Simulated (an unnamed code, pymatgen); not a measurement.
# An unknown phase: cell and symmetry from its lines

Radiation: neutrons of λ = 1.225 Å. One phase. Its formula is Sc3VN.

Simulated with pymatgen: kinematic powder neutron diffraction, constant wavelength, bound coherent scattering lengths of natural elements, Lorentz factor 1/(sin² θ cos θ), nuclear scattering alone; no thermal factor. Listed are the 25 strongest lines between 10° and 105°.

| 2θ (°) | I |
| --- | --- |
| 16.025 | 85.7 |
| 22.738 | 2.0 |
| 27.942 | 58.9 |
| 32.375 | 95.7 |
| 36.322 | 71.5 |
| 39.928 | 1.4 |
| 46.439 | 100.0 |
| 49.438 | 51.9 |
| 52.308 | 0.9 |
| 55.072 | 52.8 |
| 57.745 | 46.6 |
| 60.341 | 30.2 |
| 62.872 | 1.3 |
| 67.774 | 27.7 |
| 70.160 | 48.8 |
| 72.510 | 0.8 |
| 74.830 | 34.1 |
| 77.125 | 94.0 |
| 79.399 | 42.0 |
| 86.136 | 83.9 |
| 88.365 | 23.7 |
| 90.592 | 1.3 |
| 92.819 | 36.9 |
| 97.291 | 53.2 |
| 104.092 | 37.4 |

Q: What are the crystal system, the lattice parameters and the possible space groups?

Take 1/d² = (2 sin θ/λ)² for each line. The values are whole multiples N of one number, 0.051790 Å⁻², so the metric is cubic with N = h² + k² + l².

```
2θ (°)  1/d² (Å⁻²)   N       hkl  a = d√N (Å)
16.025     0.05179   1       100       4.3942
22.738     0.10358   2       110       4.3942
27.942     0.15537   3       111       4.3941
32.375     0.20716   4       200       4.3941
36.322     0.25896   5       210       4.3941
39.928     0.31074   6       211       4.3942
46.439     0.41433   8       220       4.3941
49.438     0.46611   9  221, 300       4.3942
52.308     0.51790  10       310       4.3942
55.072     0.56970  11       311       4.3941
57.745     0.62149  12       222       4.3941
60.341     0.67327  13       320       4.3942
62.872     0.72506  14       321       4.3942
67.774     0.82864  16       400       4.3942
70.160     0.88044  17  410, 322       4.3941
72.510     0.93223  18  411, 330       4.3942
74.830     0.98401  19       331       4.3942
77.125     1.03580  20       420       4.3942
```

(The table shows the first 18 lines; the rest index alike.) Cell: a = 4.3942 Å; volume 84.8 Å³.

In the true structure no condition holds for general hkl: the lattice is primitive. The space group sets no further condition on zones or rows. Absences alone leave P23, Pm-3, P432, P-43m and Pm-3m; intensities must choose among them.

In the model, 1 formula unit of Sc3VN fills the cell, 17.0 Å³ a site, density 3.91 g/cm³.

The structure behind the pattern is Sc₃VN in Pm-3m (no. 221):

```
site  atom    x    y    z
  1a     V    0    0    0
  3c    Sc  1/2  1/2    0
  1b     N  1/2  1/2  1/2
```

The structure is made up (other elements in a known structure type) and was relaxed with DFT (PBEsol) in that symmetry; it need not be stable.

Measured cost of the runs behind these results (Sc3VN), all on 4 threads of Arm Neoverse V1, shared host:

| program | run | level | atoms | k-mesh | cutoff | wall time |
| --- | --- | --- | --- | --- | --- | --- |
| pymatgen | neutron powder pattern | – | – | – | – | 1.9 s |
| unnamed code | cell relaxation | PBEsol, spin-polarised | 5 | 6×6×6 | 420 eV | 10 s |

[Logs are printed without paths, hosts, clocks, repeated set-up lines and the standing remarks that a program may print on its own settings, such as how far it seeks lower states.]

[A formula made up here can match a known compound.]
